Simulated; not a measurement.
# A SrO/KF heterostructure: alignment and tunnelling

Is the second crystal in SrO/KF a barrier for electrons, for holes, or both? The lead is SrO rock salt(001) and the layer set into it KF rock salt(001), on a common net of side 3.677 Å (+0.0 % and -4.1 % against typed lattice constants near PBE's). Layer spacings come from each crystal relaxed along the normal on that net, and the joins take the mean spacing. The first steps treat the bulk crystals alone. LDA has lattice constants of its own, so the true strain differs.

Main program and level: unnamed code; LDA DFT, plane waves, PAW files, in the first sound run; inputs show where later runs differ.

Most raw output is cut from this account.

## 1. The starting structure

It takes space group I4/mmm (No. 139, tetragonal). The conventional cell has a = 3.677 Å, b = 3.677 Å, c = 5.574 Å, α = 90.00°, β = 90.00°, γ = 90.00°. F has 6 K at 2.60 to 2.79 Å nearest. Nearest to K lie 6 F at 2.60 to 2.79 Å. Farther neighbours and most contacts between anions are not listed.

As a file:

```cif
data_structure
_symmetry_space_group_name_H-M 'P 1'
_symmetry_Int_Tables_number 1
_cell_length_a 3.6770
_cell_length_b 3.6770
_cell_length_c 5.5740
_cell_angle_alpha 90.000
_cell_angle_beta 90.000
_cell_angle_gamma 90.000
_cell_volume 75.36
loop_
_atom_site_label
_atom_site_type_symbol
_atom_site_fract_x
_atom_site_fract_y
_atom_site_fract_z
_atom_site_occupancy
F1 F 0.00000 0.00000 0.00000 1
K2 K 0.50000 0.50000 0.00000 1
F3 F 0.50000 0.50000 0.50000 1
K4 K 0.00000 0.00000 0.50000 1
```

## 2. Relaxing along the normal, strain -0.0406, crystal KF rock salt(001)

The crystal is held to the common net and relaxed along the normal.

Input file input.yaml:

```yaml
crystal:
  lattice:
    - [3.677, 0.0, 0.0]
    - [0.0, 3.677, 0.0]
    - [0.0, 0.0, 5.5739557118]
  atoms:
    - { symbol: F, position: [0.0, 0.0, 0.0] }
    - { symbol: K, position: [0.5, 0.5, 0.0] }
    - { symbol: F, position: [0.5, 0.5, 0.5] }
    - { symbol: K, position: [0.0, 0.0, 0.5] }
kpoints:
  mp_grid: { grid: [6, 6, 4] }
scf:
  occupations: { method: fixed }
  max_iter: 120
hamiltonian:
  xc: lda
output: {}
relax:
  f_tol: 0.01
  max_steps: 40
  cell: { fix: [a, b, angles] }
```

Started as:

```sh
> dft run input.yaml --threads 4 --pin off --max-ram 10240MiB --backend cpu --events-out ev --progress --plain --runs-dir out
```

Run time: 2.4 s. Hardware: 4 threads of Intel Xeon 6975P-C (Granite Rapids), shared host; peak memory 0.41 GiB; 7.5 s of CPU time.

Step by step:

| step | energy less that of the first step (eV) | largest force component (eV/Å) | pressure (GPa) | volume (Å³) |
| --- | --- | --- | --- | --- |
| 1 | 0.0000 | 0.0000 | -2.77 | 75.36 |
| 2 | -0.0900 | 0.0000 | -1.41 | 71.69 |
| 3 | -0.1046 | 0.0000 | 0.40 | 68.68 |
| 4 | -0.1076 | 0.0000 | -0.43 | 69.89 |
| 5* | -0.0997 | 0.0000 | -0.67 | 69.89 |
| 6 | -0.1007 | 0.0000 | -0.49 | 69.63 |
| 7* | -0.1001 | 0.0000 | -0.51 | 69.63 |

Relaxation steps marked * repeat the geometry before them on a plane-wave basis chosen anew for their cell, so energy and pressure can jump there.

The run keeps the 32 symmetry operations that it works with, so distortions that break them were not tested.

| conventional cell, symmetrised | before | after | change |
| --- | --- | --- | --- |
| a (Å) | 3.677 | 3.677 | +0.0 % |
| b (Å) | 3.677 | 3.677 | +0.0 % |
| c (Å) | 5.574 | 5.150 | -7.6 % |
| volume (Å³/atom) | 18.84 | 17.41 | -7.6 % |

The relaxed structure:

```cif
data_structure
_symmetry_space_group_name_H-M 'P 1'
_symmetry_Int_Tables_number 1
_cell_length_a 3.6770
_cell_length_b 3.6770
_cell_length_c 5.1498
_cell_angle_alpha 90.000
_cell_angle_beta 90.000
_cell_angle_gamma 90.000
_cell_volume 69.63
loop_
_atom_site_label
_atom_site_type_symbol
_atom_site_fract_x
_atom_site_fract_y
_atom_site_fract_z
_atom_site_occupancy
F1 F 0.00000 0.00000 0.00000 1
K2 K 0.50000 0.50000 0.00000 1
F3 F 0.50000 0.50000 0.50000 1
K4 K 0.00000 0.00000 0.50000 1
```

This step gave:

```
free energy  : -4585.5554 eV
Fermi energy : 1.695 eV
pressure     : -0.5077 GPa
```

The cell shrank by 7.6 % in volume.

## 3. The bulk crystal and its band edges, strain -0.0406, crystal KF rock salt(001)

The band edges of this cell are searched, off the mesh as well.

Input file input.yaml:

```yaml
crystal:
  lattice:
    - [3.677, 0.0, 0.0]
    - [0.0, 3.677, 0.0]
    - [0.0, 0.0, 5.149812292]
  atoms:
    - { symbol: F, position: [0.0, 0.0, 0.0] }
    - { symbol: K, position: [0.5, 0.5, 0.0] }
    - { symbol: F, position: [0.5, 0.5, 0.5] }
    - { symbol: K, position: [0.0, 0.0, 0.5] }
kpoints:
  mp_grid: { grid: [8, 8, 6] }
  band_path: { path: [VBM, CBM], npoints: 24 }
scf:
  occupations: { method: fixed }
  max_iter: 120
hamiltonian:
  xc: lda
output:
  eigenvalues: true
checkpoint:
  write: KF.run
  compress: false
  write_wavefunctions: false
```

It took 1.6 s on 4 threads; peak memory 0.42 GiB; 5 s of CPU time.

Numbers from this step:

```yaml
free_energy: -4585.5553 eV
gap_on_the_k_mesh: 6.282 eV
gap_on_path: 6.282 eV, by band count; negative where bands overlap
edge_places_on_path: 0.002622, 0.01259 1/A along the path
```

The electronic bands at the labelled points (eV, zero at the Fermi level (highest filled level under fixed occupations); v1 is the highest filled band, c1 the lowest empty one):

| point | v4 | v3 | v2 | v1 | c1 | c2 |
| --- | --- | --- | --- | --- | --- | --- |
| VBM | -0.05 | -0.02 | -0.02 | 0.00 | 6.28 | 7.93 |
| halfway | -0.05 | -0.02 | -0.02 | 0.00 | 6.28 | 7.93 |
| CBM | -0.05 | -0.02 | -0.02 | 0.00 | 6.28 | 7.93 |

The searched edges give 6.28 eV, as on the mesh.

## 4. Relaxing along the normal, strain 0, crystal SrO rock salt(001)

System of this step: SrO. It takes space group Fm-3m (No. 225, cubic). Conventional cell: a = 5.200 Å, b = 5.200 Å, c = 5.200 Å, α = 90.00°, β = 90.00°, γ = 90.00°. Nearest to O lie 6 Sr at 2.60 Å. Nearest to Sr lie 6 O at 2.60 Å. Farther neighbours and most contacts between anions are not listed.

Input file input.yaml:

```yaml
crystal:
  lattice:
    - [3.677, 0.0, 0.0]
    - [0.0, 3.677, 0.0]
    - [0.0, 0.0, 5.1999557118]
  atoms:
    - { symbol: O, position: [0.0, 0.0, 0.0] }
    - { symbol: Sr, position: [0.5, 0.5, 0.0] }
    - { symbol: O, position: [0.5, 0.5, 0.5] }
    - { symbol: Sr, position: [0.0, 0.0, 0.5] }
kpoints:
  mp_grid: { grid: [6, 6, 6] }
scf:
  occupations: { method: fixed }
  max_iter: 120
hamiltonian:
  xc: lda
output: {}
relax:
  f_tol: 0.01
  max_steps: 40
  cell: { fix: [a, b, angles] }
```

Run time: 2.9 s. Hardware: 4 threads; peak memory 0.43 GiB.

Relaxation path:

| step | energy less that of the first step (eV) | largest force component (eV/Å) | pressure (GPa) | volume (Å³) |
| --- | --- | --- | --- | --- |
| 1 | 0.0000 | 0.0000 | -6.92 | 70.31 |
| 2 | -0.0649 | 0.0000 | -2.12 | 66.88 |
| 3 | -0.0683 | 0.0000 | -3.78 | 67.88 |
| 4 | -0.0693 | 0.0000 | -3.49 | 67.70 |
| 5* | -0.0633 | 0.0000 | -3.64 | 67.70 |
| 6 | -0.0636 | 0.0000 | -3.50 | 67.61 |
| 7* | -0.0633 | 0.0000 | -3.50 | 67.61 |

Relaxation steps marked * repeat the geometry before them on a plane-wave basis chosen anew for their cell, so energy and pressure can jump there.

The run keeps the 32 symmetry operations that it works with, so distortions that break them were not tested.

| cell as run | before | after | change |
| --- | --- | --- | --- |
| a (Å) | 3.677 | 3.677 | +0.0 % |
| b (Å) | 3.677 | 3.677 | +0.0 % |
| c (Å) | 5.200 | 5.001 | -3.8 % |
| volume (Å³/atom) | 17.58 | 16.90 | -3.8 % |

Final coordinates:

```cif
data_structure
_symmetry_space_group_name_H-M 'P 1'
_symmetry_Int_Tables_number 1
_cell_length_a 3.6770
_cell_length_b 3.6770
_cell_length_c 5.0006
_cell_angle_alpha 90.000
_cell_angle_beta 90.000
_cell_angle_gamma 90.000
_cell_volume 67.61
loop_
_atom_site_label
_atom_site_type_symbol
_atom_site_fract_x
_atom_site_fract_y
_atom_site_fract_z
_atom_site_occupancy
O1 O 0.00000 0.00000 0.00000 1
Sr2 Sr 0.50000 0.50000 0.00000 1
O3 O 0.50000 0.50000 0.50000 1
Sr4 Sr 0.00000 0.00000 0.50000 1
```

This step gave:

```
free energy  : -8005.5967 eV
Fermi energy : 7.685 eV
pressure     : -3.505 GPa
```

The cell shrank by 3.8 % in volume.

## 5. Band edges, strain 0, crystal SrO rock salt(001)

The band edges of the next crystal.

Input file input.yaml:

```yaml
crystal:
  lattice:
    - [3.677, 0.0, 0.0]
    - [0.0, 3.677, 0.0]
    - [0.0, 0.0, 5.0006480741]
  atoms:
    - { symbol: O, position: [0.0, 0.0, 0.0] }
    - { symbol: Sr, position: [0.5, 0.5, 0.0] }
    - { symbol: O, position: [0.5, 0.5, 0.5] }
    - { symbol: Sr, position: [0.0, 0.0, 0.5] }
kpoints:
  mp_grid: { grid: [8, 8, 6] }
  band_path: { path: [VBM, CBM], npoints: 24 }
scf:
  occupations: { method: fixed }
  max_iter: 120
hamiltonian:
  xc: lda
output:
  eigenvalues: true
checkpoint:
  write: SrO.run
  compress: false
  write_wavefunctions: false
```

Wall time 1.7 s (4 threads); peak memory 0.41 GiB.

Numbers from this step:

* free energy: -8005.5968 eV
* gap on the k-mesh: 2.953 eV
* gap on path: 2.953 eV, by band count; negative where bands overlap
* edge places on path: 0, 0 1/A along the path

Levels at VBM (eV): -0.32, -0.23, -0.23, -0.16, -0.16, 0.00, 2.95, 3.70, 5.98, 5.98.

The searched edges give 2.95 eV, as on the mesh.

## 6. T(E) of the stack, stack SrO 7 / KF 1, barrier thickness 2.54 Å

This step: LDA DFT, plane waves, PAW files; ballistic transmission by layer matching, the first crystal as both leads.

System of this step: SrO (7) / KF (1). The cell holds 16 atoms: 7 O, 7 Sr, 1 F and 1 K. Cell: a = 3.677 Å, b = 3.677 Å, c = 20.077 Å, α = 90.0°, β = 90.0°, γ = 90.0°. Regions: 0: SrO, 14 atoms (7 O and 7 Sr); 1: KF, 2 atoms (1 F and 1 K). The structure's axis is c.

The layer is set into the first crystal, whose middle serves as both leads. T(E) is solved over a window about the lead's gap, at the wavevectors (0, 0).

Input file input.yaml:

```yaml
crystal:
  lattice:
    - [3.677, 0.0, 0.0]
    - [0.0, 3.677, 0.0]
    - [0.0, 0.0, 20.0771744054]
  atoms:
    - { symbol: O, position: [0.0, 0.0, 0.0] }
    - { symbol: Sr, position: [0.5, 0.5, 0.0] }
    - { symbol: O, position: [0.5, 0.5, 0.1245356536] }
    - { symbol: Sr, position: [0.0, 0.0, 0.1245356536] }
    - { symbol: O, position: [0.0, 0.0, 0.2490713072] }
    - { symbol: Sr, position: [0.5, 0.5, 0.2490713072] }
    - { symbol: O, position: [0.5, 0.5, 0.3736069608] }
    - { symbol: Sr, position: [0.0, 0.0, 0.3736069608] }
    - { symbol: O, position: [0.0, 0.0, 0.4981426144] }
    - { symbol: Sr, position: [0.5, 0.5, 0.4981426144] }
    - { symbol: O, position: [0.5, 0.5, 0.622678268] }
    - { symbol: Sr, position: [0.0, 0.0, 0.622678268] }
    - { symbol: O, position: [0.0, 0.0, 0.7472139216] }
    - { symbol: Sr, position: [0.5, 0.5, 0.7472139216] }
    - { symbol: F, position: [0.5, 0.5, 0.8736069608] }
    - { symbol: K, position: [0.0, 0.0, 0.8736069608] }
kpoints:
  mp_grid: { grid: [8, 8, 1] }
scf:
  occupations: { method: fixed }
  max_iter: 120
hamiltonian:
  xc: lda
output:
  eigenvalues: true
  transmission:
    leads: [[6, 8]]
    kpoints: [[0.0, 0.0]]
    e_range: [-1.5, 5.0]
    de: 0.08
  write_potential: true
  write_density: true
  volumetric_format: npy
```

It took 7 s on 4 threads; peak memory 0.88 GiB.

A gap read on the k-mesh alone can miss the band edges.

Numbers from this step:

* free energy: -30312.0150 eV
* Fermi energy: 7.395 eV
* gap on the k-mesh: 2.927 eV
* potential step in the lower lead: 4.7 meV
* slowest decay in the lead, at its filling level: 0.2597 Å⁻¹

One spin. Transmission, mean over the listed wavevectors against energy, zero at the highest filled level on the SCF mesh:

energy (eV), transmission, mean over the listed wavevectors and a bar:
```
    -1.50       0.06 #
    -1.34       0.16 ####
    -1.18       0.27 ######
    -0.94       0.49 ###########
    -0.78       0.67 ###############
    -0.62       0.87 ####################
    -0.46       1.00 #######################
    -0.30       0.91 #####################
    -0.06       0.00 
     0.02       0.00 
     0.10       0.00 
     0.26       0.00 
     0.42       0.00 
     0.58       0.00 
     0.74       0.00 
     0.98       0.00 
     1.14       0.00 
     1.30       0.00 
     1.46       0.00 
     1.62       0.00 
     1.86       0.00 
     2.02       0.00 
     2.18       0.00 
     2.34       0.00 
     2.50       0.00 
     2.74       0.00 
     2.90       0.01 
     3.06       0.04 #
     3.22       0.08 ##
     3.38       0.12 ###
     3.54       0.15 ###
     3.78       1.08 #########################
     3.94       1.18 ###########################
     4.10       1.22 ############################
     4.26       1.24 ############################
     4.42       1.26 #############################
     4.66       1.29 #############################
     4.82       1.30 ##############################
     4.98       1.31 ##############################
```

Lower lead, k parallel (0, 0); values up to 1.5 1/Å, a degenerate pair printed once or twice; energies at which all values exceed this have no row. Table of Im kz of the slowest decaying states by energy, zero at the highest filled level on the SCF mesh:

| energy (eV) | decay 1 (Å⁻¹) | decay 2 (Å⁻¹) | decay 3 (Å⁻¹) | decay 4 (Å⁻¹) |
| --- | --- | --- | --- | --- |
| -1.500 | 0.771 | 1.13 | 1.38 | - |
| -1.020 | 0.638 | 1.07 | 1.33 | - |
| -0.460 | 0.199 | 0.989 | 1.26 | - |
| 0.020 | 0.0953 | 0.230 | 0.389 | 0.563 |
| 0.500 | 0.194 | 0.313 | 0.510 | 0.718 |
| 0.980 | 0.238 | 0.365 | 0.552 | 0.750 |
| 1.460 | 0.260 | 0.402 | 0.567 | 0.649 |
| 2.020 | 0.266 | 0.434 | 0.505 | 0.564 |
| 2.500 | 0.253 | 0.330 | 0.453 | 0.550 |
| 2.980 | 0.216 | 0.468 | 0.527 | 0.780 |
| 3.460 | 0.118 | 0.478 | 0.496 | 0.700 |
| 4.020 | 0.448 | 0.484 | 0.613 | 0.938 |
| 4.500 | 0.396 | 0.486 | 0.549 | 0.939 |

Lower lead, k parallel (0, 0). Re kz of states that move upwards against energy, zero at the highest filled level on the SCF mesh:

| energy (eV) | channel 1 (Å⁻¹) | channel 2 (Å⁻¹) | channel 3 (Å⁻¹) | channel 4 = channel 5 (Å⁻¹) |
| --- | --- | --- | --- | --- |
| -1.5000 | -0.501 | 0.740 | - | - |
| -1.2600 | -0.401 | 0.850 | - | - |
| -1.0200 | -0.329 | 0.937 | - | - |
| -0.7800 | -0.265 | 1.02 | - | - |
| -0.4600 | -0.179 | 1.19 | - | - |
| -0.2200 | -0.0979 | - | - | - |
| 0.0200 | - | - | - | - |
| 0.2600 | - | - | - | - |
| 0.5000 | - | - | - | - |
| 0.7400 | - | - | - | - |
| 0.9800 | - | - | - | - |
| 1.2200 | - | - | - | - |
| 1.4600 | - | - | - | - |
| 1.7800 | - | - | - | - |
| 2.0200 | - | - | - | - |
| 2.2600 | - | - | - | - |
| 2.5000 | - | - | - | - |
| 2.7400 | - | - | - | - |
| 2.9800 | -1.06 | - | - | - |
| 3.2200 | -0.918 | - | - | - |
| 3.4600 | -0.819 | - | - | - |
| 3.7800 | -0.713 | 0.140 | - | - |
| 4.0200 | -0.643 | 0.229 | - | - |
| 4.2600 | -0.580 | 0.305 | - | - |
| 4.5000 | -0.519 | 0.374 | - | - |
| 4.7400 | -0.462 | 0.441 | - | - |

At the listed wavevectors the lead's channels close after -0.14 eV and open again at +2.90 eV (grid energies). At +3.10 eV, 0.2 eV over the upper of these grid energies, the mean transmission is 0.052, and at -0.34 eV it is 0.89. In the worse lead the potential repeats within 4.7 meV, which the program lets pass.

(Part 1 of 3 ends here.)

[Logs are printed without paths, hosts, clocks, repeated set-up lines and the standing remarks that a program may print on its own settings, such as how far it seeks lower states.]

[Hosts, paths, dates, database ids (printed as entryN), source tags and the programs' standing remarks are cut or masked in the printed files.]
